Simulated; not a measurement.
**Random alloy of the zinc-blende GaP-GaAs line, x = 0.25 (64 atoms) under strain**

Aim: relax random alloy of the zinc-blende GaP-GaAs line, x = 0.25 (64 atoms), then change its volume and shape to read moduli from the stress.

Calculated with an electronic-structure code; Kohn-Sham DFT, PBEsol, PAW (set soft_2), plane waves.

## Step 1: The structure

The cell holds 64 atoms: 32 Ga, 24 P and 8 As. Cell: a = 11.140 Å, b = 11.140 Å, c = 11.140 Å, α = 90.0°, β = 90.0°, γ = 90.0°. It derives from GaP (zinc-blende GaP-GaAs) and GaAs, repeated 2×2×2. Zinc-blende GaP-GaAs: 64 atoms, 8 of 32 P sites given to As at random, cell and internal coordinates interpolated linearly between the end members (Vegard's rule); not relaxed, displaced by a Gaussian of 0.02 Å. Lattice constants are starting values near those of PBE.

What the set-up can't give: Only the Γ point is sampled.

## Step 2: Single point at the start

A single point comes first, to see the forces before anything moves.

The input, input.yaml:

```yaml
crystal:
  lattice:
    - [11.14, 0.0, 0.0]
    - [0.0, 11.14, 0.0]
    - [0.0, 0.0, 11.14]
  atoms:
    - { symbol: Ga, position: [0.00292, 0.9989, 0.99905] }
    - { symbol: P, position: [0.12307, 0.12655, 0.12087] }
    - { symbol: Ga, position: [0.00313, 0.24863, 0.25057] }
    - { symbol: P, position: [0.12455, 0.37762, 0.3713] }
    - { symbol: Ga, position: [0.24942, 0.99931, 0.25204] }
    - { symbol: P, position: [0.37303, 0.12469, 0.37342] }
    - { symbol: Ga, position: [0.25008, 0.25105, 0.99802] }
    - { symbol: P, position: [0.37706, 0.37662, 0.1259] }
    - { symbol: Ga, position: [0.00162, 0.99877, 0.49978] }
    - { symbol: As, position: [0.12332, 0.12452, 0.62595] }
    - { symbol: Ga, position: [0.99876, 0.24929, 0.74877] }
    - { symbol: P, position: [0.12348, 0.37379, 0.87498] }
    - { symbol: Ga, position: [0.24799, 0.00042, 0.75298] }
    - { symbol: P, position: [0.37633, 0.12466, 0.87341] }
    - { symbol: Ga, position: [0.24866, 0.25304, 0.50009] }
    - { symbol: P, position: [0.37386, 0.37534, 0.62877] }
    - { symbol: Ga, position: [0.00022, 0.50111, 0.00054] }
    - { symbol: P, position: [0.12437, 0.62295, 0.12437] }
    - { symbol: Ga, position: [0.99962, 0.75105, 0.25151] }
    - { symbol: As, position: [0.12667, 0.87551, 0.37659] }
    - { symbol: Ga, position: [0.24865, 0.50225, 0.25092] }
    - { symbol: P, position: [0.37446, 0.62588, 0.37486] }
    - { symbol: Ga, position: [0.25203, 0.75273, 0.00392] }
    - { symbol: P, position: [0.37249, 0.87241, 0.12409] }
    - { symbol: Ga, position: [0.00029, 0.50157, 0.50057] }
    - { symbol: As, position: [0.12137, 0.62445, 0.62649] }
    - { symbol: Ga, position: [0.00041, 0.75137, 0.7496] }
    - { symbol: As, position: [0.12464, 0.87533, 0.87574] }
    - { symbol: Ga, position: [0.25036, 0.50021, 0.7488] }
    - { symbol: P, position: [0.37568, 0.62522, 0.87703] }
    - { symbol: Ga, position: [0.25215, 0.75033, 0.49933] }
    - { symbol: As, position: [0.37385, 0.87576, 0.62514] }
    - { symbol: Ga, position: [0.49938, 8.0e-05, 0.99889] }
    - { symbol: P, position: [0.62625, 0.1242, 0.1272] }
    - { symbol: Ga, position: [0.50072, 0.25107, 0.24803] }
    - { symbol: P, position: [0.6253, 0.37633, 0.37329] }
    - { symbol: Ga, position: [0.74952, 6.0e-05, 0.24753] }
    - { symbol: P, position: [0.87557, 0.12652, 0.37346] }
    - { symbol: Ga, position: [0.75063, 0.24764, 0.99993] }
    - { symbol: P, position: [0.8721, 0.37701, 0.12573] }
    - { symbol: Ga, position: [0.49996, 0.99861, 0.50229] }
    - { symbol: P, position: [0.62853, 0.12166, 0.62722] }
    - { symbol: Ga, position: [0.50292, 0.25061, 0.74785] }
    - { symbol: P, position: [0.62655, 0.37468, 0.87392] }
    - { symbol: Ga, position: [0.74779, 0.00099, 0.75142] }
    - { symbol: P, position: [0.87388, 0.12593, 0.87295] }
    - { symbol: Ga, position: [0.75144, 0.25008, 0.49967] }
    - { symbol: P, position: [0.87482, 0.37656, 0.62635] }
    - { symbol: Ga, position: [0.50095, 0.50025, 0.00014] }
    - { symbol: P, position: [0.62611, 0.62542, 0.12623] }
    - { symbol: Ga, position: [0.49944, 0.74563, 0.25187] }
    - { symbol: P, position: [0.62893, 0.87579, 0.37482] }
    - { symbol: Ga, position: [0.74976, 0.49979, 0.25003] }
    - { symbol: As, position: [0.87299, 0.62407, 0.37321] }
    - { symbol: Ga, position: [0.75045, 0.74947, 0.00089] }
    - { symbol: P, position: [0.87469, 0.87677, 0.12538] }
    - { symbol: Ga, position: [0.50393, 0.4966, 0.49884] }
    - { symbol: As, position: [0.62662, 0.62954, 0.62455] }
    - { symbol: Ga, position: [0.50008, 0.74959, 0.75239] }
    - { symbol: As, position: [0.62448, 0.87622, 0.87443] }
    - { symbol: Ga, position: [0.74772, 0.50056, 0.7509] }
    - { symbol: P, position: [0.87732, 0.6248, 0.87389] }
    - { symbol: Ga, position: [0.75101, 0.75043, 0.5005] }
    - { symbol: P, position: [0.87487, 0.87708, 0.62566] }
kpoints:
  mp_grid: { grid: [1, 1, 1] }
hamiltonian:
  xc: pbesol
scf:
  occupations: { method: fixed }
output:
  forces: true
```

Command:

```
> dft run input.yaml --threads 4 --pin off --max-ram 8192MiB --backend cpu --events-out ev --progress --plain --runs-dir out
```

Numbers of over 12 decimals in the logs are rounded to 6 here.

Output:

```text
[...]
Pseudopotentials: kind: paw
Pseudopotential: Ga, paw, valence charge 13, recommended cutoff 420 eV (normal), Ga.paw
Pseudopotential: P, paw, valence charge 5, recommended cutoff 420 eV (normal), P.paw
Pseudopotential: As, paw, valence charge 15, recommended cutoff 420 eV (normal), As.paw
[...]
Crystal: 64 atoms, lattice volume = 1382.470 Å³
Basis set: ecut = 420 eV, 27081 PW (Γ), exchange–correlation on 150×150×150 points (8 copies of the dense FFT grid, shifted against one another)
Bands: 394, of which v1, the nominal top of the filled ones, is band 328 counted from 1 (327 counted from 0)
Symmetry: 1 space group operations
Space group: P1 (ITA 1), of the structure as read, at distance tolerance 1.1e-4 Å
k-points: 1
[...]
Initial density: superposition of atomic densities (neutral atoms: chi_scale 0, normalization atom), corrected by the library's trained network
Initial wavefunctions: pseudopotential atomic-orbital guess
[...]
SCF iter   1: F=—  HF=-176065.118042 eV  |F-HF|=—  |Δ(HF+E_count)|=         —  Δρ=1.96e-3  dr2=9.11e-2  ethr=1.77e-3  ⟨swp⟩=5.0  Hψ=1190  notcnv=0  defer=61
preconditioner: auto → Resta (q_TF=auto, 2.410 Å⁻¹)  ε∞=4.0  [insulator: Δε(μ)=1.057 eV  Ē_g=13.833 eV  n_scr=340 (ndim 8)  ℏωp=24.0 eV  f_vac=0.033  ε∞_Penn≈4.0]
[...]
SCF iter   7: F=—  HF=-176065.022116 eV  |F-HF|=—  |Δ(HF+E_count)|=   5.37e-6  Δρ=4.36e-6  dr2=4.53e-7  ethr=4.49e-10  ⟨swp⟩=3.0  Hψ=724  notcnv=0  defer=64
SCF iter   8: F=-176065.022116 eV  HF=-176065.022116 eV  |F-HF|=3.17e-8  |Δ(HF+E_count)|=   3.19e-7  Δρ=1.26e-6  dr2=2.26e-8  ethr=1.52e-11  ⟨swp⟩=5.0  Hψ=1392  notcnv=0
SCF 1 converged in 8 iterations: F = -176065.022116 eV  dr2 = 2.26e-8
[...]
SCF converged after 8 iterations
Free energy (F): -176065.022116 eV
Harris-Foulkes:  -176065.022116 eV  (|F-HF|=3.17e-8)
Internal energy: -176065.022116 eV  (E = F + TS)
E sigma→0 (E₀):  -176065.022116 eV
Fermi energy:    6.900432 eV
--- Per-component energies (eV) ---
[...]
Σ components = -176065.022116   (vs F -176065.022116, Δ=0.00e0)
--- Forces (eV/Å), atoms counted from 1 ---
  atom   1  Ga    -0.87571838     0.58897710     0.36431586
  atom   2  P      0.38598288    -0.15927420     0.38049622
  atom   3  Ga    -0.38013448     0.22628658    -0.27639792
  atom   4  P      0.06866606    -0.13122100     0.45354134
[...]
atom  64  P     -0.01761944    -0.08628929    -0.01298006
  max |Σ_I F_I| component: 9.23e-6 eV/Å
```

The job ended after 13 s (4 threads of Arm Neoverse V2, shared host; peak memory 1.7 GiB; 49 s of CPU time).

The r.m.s. force at the start is 0.32 eV/Å.

## Step 3: Cell and atoms relaxed

Cell and atoms are freed together, to release stress as well as forces.

The input, input.yaml:

```yaml
crystal:
  lattice:
    - [11.14, 0.0, 0.0]
    - [0.0, 11.14, 0.0]
    - [0.0, 0.0, 11.14]
  atoms:
    [... the 64 atom lines of step 2 ...]
kpoints:
  mp_grid: { grid: [1, 1, 1] }
hamiltonian:
  xc: pbesol
scf:
  occupations: { method: fixed }
output:
  forces: true
relax:
  f_tol: 0.05
  max_steps: 150
  cell: {}
```

Output:

```text
[...]
Crystal: 64 atoms, lattice volume = 1382.470 Å³
Basis set: ecut = 420 eV, 27081 PW (Γ), exchange–correlation on 150×150×150 points (8 copies of the dense FFT grid, shifted against one another)
Bands: 394, of which v1, the nominal top of the filled ones, is band 328 counted from 1 (327 counted from 0)
Symmetry: 1 space group operations
[...]
k-points: 1
[...]
SCF iter   1: F=—  HF=-176065.118042 eV  |F-HF|=—  |Δ(HF+E_count)|=         —  Δρ=1.96e-3  dr2=9.11e-2  ethr=1.77e-3  ⟨swp⟩=5.0  Hψ=1190  notcnv=0  defer=61
[...]
SCF iter   7: F=—  HF=-176065.022116 eV  |F-HF|=—  |Δ(HF+E_count)|=   5.37e-6  Δρ=4.36e-6  dr2=4.53e-7  ethr=4.49e-10  ⟨swp⟩=3.0  Hψ=724  notcnv=0  defer=64
SCF iter   8: F=-176065.022116 eV  HF=-176065.022116 eV  |F-HF|=3.18e-8  |Δ(HF+E_count)|=   3.19e-7  Δρ=1.26e-6  dr2=2.25e-8  ethr=1.52e-11  ⟨swp⟩=5.0  Hψ=1392  notcnv=0
SCF 1 converged in 8 iterations: F = -176065.022116 eV  dr2 = 2.25e-8
[...]
relax step   1: F+E_penalty+E_count = -176065.02211638 eV  Δ(F+E_penalty+E_count) = +0.000e0 eV  max|allowed force component| = 9.739e-1 eV/Å  Δτ_max = 0.0000 Å  P = -2.606 GPa  Ω = 1382.470 Å³  (8 SCF iters, dr2 threshold 1.00e-7 eV, accepted)
[...]
relax step   2: F+E_penalty+E_count = -176066.29174101 eV  Δ(F+E_penalty+E_count) = -1.270e0 eV  max|allowed force component| = 2.679e-1 eV/Å  Δτ_max = 0.0966 Å  P = -0.428 GPa  Ω = 1339.296 Å³  energy of the carried Pulay correction = +8.916e-3 eV  (7 SCF iters, dr2 threshold 6.40e-6 eV, accepted)
[...]
relax step   3: F+E_penalty+E_count = -176066.34585570 eV  Δ(F+E_penalty+E_count) = -5.411e-2 eV  max|allowed force component| = 3.919e-2 eV/Å  Δτ_max = 0.0416 Å  P = +0.154 GPa  Ω = 1329.704 Å³  energy of the carried Pulay correction = +1.094e-2 eV  (6 SCF iters, dr2 threshold 4.48e-6 eV, accepted)
[...]
relax step   4: F+E_penalty+E_count = -176066.34773040 eV  Δ(F+E_penalty+E_count) = -1.875e-3 eV  max|allowed force component| = 2.367e-3 eV/Å  Δτ_max = 0.0054 Å  P = +0.001 GPa  Ω = 1332.142 Å³  energy of the carried Pulay correction = +1.042e-2 eV  (6 SCF iters, dr2 threshold 7.51e-8 eV, accepted)
[...]
relax step   5: F+E_penalty+E_count = -176066.33645862 eV  Δ(F+E_penalty+E_count) = +1.127e-2 eV  max|allowed force component| = 2.370e-3 eV/Å  Δτ_max = 0.0000 Å  P = +0.001 GPa  Ω = 1332.142 Å³  stress off target by 5.09e-3 GPa  SCF on the basis re-selected at this cell (its energy is not comparable with the rows above)  (6 SCF iters)
basis re-selected at this cell: Δ(F+E_penalty+E_count) = +1.127e-2 eV, ΔP = +0.000 GPa vs the last step (what re-selecting the basis moved, of the pressure what is left beyond the Pulay correction that the steps carried, after the strain that the cell walked since its last selection, [...]
SCF converged after 6 iterations
Free energy (F): -176066.336459 eV
[...]
Internal energy: -176066.336459 eV  (E = F + TS)
E sigma→0 (E₀):  -176066.336459 eV
Fermi energy:    7.359779 eV
[...]
Σ components = -176066.336459   (vs F -176066.336459, Δ=0.00e0)
--- Forces (eV/Å), atoms counted from 1 ---
  atom   1  Ga    -0.00070681    -0.00103028    -0.00007286
  atom   2  P     -0.00006406    -0.00053580     0.00043144
  atom   3  Ga     0.00040123     0.00052455    -0.00074831
  atom   4  P     -0.00093316     0.00007110    -0.00000723
[...]
atom  64  P     -0.00206429     0.00025591    -0.00074379
  max |Σ_I F_I| component: 3.00e-7 eV/Å
--- Stress (GPa, compression-positive) ---
        0.002784      -0.002028       0.001499
       -0.002028      -0.000228      -0.001702
        0.001499      -0.001702       0.001547
  P = ⅓ Tr σ = 0.0014 GPa (0.014 kbar)
--- Relaxed structure (4 steps of the walk, 4 accepted, 1 SCFs on fresh bases) ---
  F+E_penalty+E_count = -176066.33645862 eV   max|allowed force component| = 2.370e-3 eV/Å   (the final SCF, on the basis selected at the relaxed cell)
  cell:  # Å, volume = 1332.1420 Å³
    - [11.003237, 0.000199763, -0.000332993]
    - [0.000199763, 11.003429, -4.339432350097079e-5]
    - [-0.000332993, -4.339432350097079e-5, 11.002770]
  atoms:
    - { symbol: Ga, position: [-0.00332382, 1.004433, 1.003645] }
    - { symbol: P, position: [0.125116, 0.127436, 0.125066] }
    - { symbol: Ga, position: [6.07331947094254e-5, 0.250245, 0.249882] }
    - { symbol: P, position: [0.126113, 0.374063, 0.372867] }
[...]
- { symbol: P, position: [0.872924, 0.877454, 0.625205] }
```

Run time: 63 s. Hardware: 4 threads; peak memory 1.8 GiB; 4 min of CPU time.

The relaxation converged after 4 steps, with a largest force component of 0.0024 eV/Å.

(Part 1 of 3 ends here.)

[Logs are printed without paths, hosts, clocks, repeated set-up lines and the standing remarks that a program may print on its own settings, such as how far it seeks lower states.]

[Hosts, paths, dates, database ids (printed as entryN), source tags and the programs' standing remarks are cut or masked in the printed files.]
